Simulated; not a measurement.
Computed results, one entry a study.

```json
{"subject": "Si(111) with SH on 75 % of the top atoms and H on the rest: bands and core levels", "lattice_ang": [[7.6792, 0.0, 0.0], [3.8396, 6.6504, 0.0], [0.0, 0.0, 24.9238]], "atoms": [["H", 0.9606, 0.1959, 0.7157], ["H", 0.6474, 0.0311, 0.7172], ["H", 0.1925, 0.3352, 0.7152], ["S", 0.9835, 0.008, 0.7119], ["S", 0.4959, 0.9878, 0.7113], ["S", 0.0065, 0.5036, 0.7116], ["H", 0.4994, 0.4997, 0.6844], ["Si", 0.9969, 0.0023, 0.6243], ["Si", 0.5, 0.9995, 0.624], ["Si", 0.0022, 0.4973, 0.6242], ["Si", 0.4991, 0.501, 0.6243], ["Si", 0.8313, 0.3348, 0.5923], ["Si", 0.3347, 0.3331, 0.5922], ["Si", 0.8339, 0.8314, 0.5929], ["Si", 0.3314, 0.8341, 0.593], ["Si", 0.8336, 0.333, 0.4975], ["Si", 0.3338, 0.3328, 0.4975], ["Si", 0.8345, 0.8324, 0.4978], ["Si", 0.3336, 0.8338, 0.4979], ["Si", 0.1668, 0.1665, 0.4656], ["Si", 0.6673, 0.166, 0.4656], ["Si", 0.1677, 0.6664, 0.4656], ["Si", 0.6669, 0.6666, 0.4657], ["Si", 0.1667, 0.1667, 0.3709], ["Si", 0.6667, 0.1667, 0.3709], ["Si", 0.1667, 0.6667, 0.3709], ["Si", 0.6667, 0.6667, 0.3709], ["Si", 0.0, 0.0, 0.3394], ["Si", 0.5, 0.0, 0.3394], ["Si", 0.0, 0.5, 0.3394], ["Si", 0.5, 0.5, 0.3394], ["H", 0.0, 0.0, 0.2809], ["H", 0.5, 0.0, 0.2809], ["H", 0.0, 0.5, 0.2809], ["H", 0.5, 0.5, 0.2809]], "method": "DFT, PBE, plane-wave PAW, default files, scalar-relativistic", "program": "unnamed code", "settings_of_one_run": "cutoff 420 eV, 3×3×1 k-mesh, Fermi-Dirac occupations, smearing width 0.02 eV, photon energies (21.2, 40.8, 1253.6, 1486.7, 5950) eV, gaussian fwhm 0.1 eV, lorentzian fwhm at zero 0.05 eV, sample temperature 300 K, light linear, analyser angle 30 deg from the beam (unpolarised) or the polarisation (linear), emission gaussian fwhm 0.8 eV, DOS method Gaussian, spectral half width 0.15 eV, supercell matrix ([2, 0, 0], [0, 2, 0], [0, 0, 1]), paw, dipole on, PAW set soft 2", "cost": "3 runs, 22 min in all on 4 threads of Arm Neoverse N1, shared host (the runs of this entry)", "notes": "The program’s warnings: xc potential rough in thin density. The affinity uses the Kohn–Sham gap, which is too small, so the true affinity is lower and the true ionisation potential usually higher.", "results": {"ionisation_potential": "5.17 eV (upper face; lower face 4.63 eV)", "electron_affinity_kohn_sham": "4.11 eV (slab's lowest empty level against the upper vacuum)", "si_core_shifts_among_the_listed_atoms_from_the_last_listed_one": "-0.04 to +0.49 eV"}}
```

[Logs are printed without paths, hosts, clocks, repeated set-up lines and the standing remarks that a program may print on its own settings, such as how far it seeks lower states.]

[Hosts, paths, dates, database ids (printed as entryN), source tags and the programs' standing remarks are cut or masked in the printed files.]

[Maps of the electrostatic potential energy from the program leave out the sawtooth potential of an applied field or a dipole correction, so their vacuum need not be flat; work functions include it.]
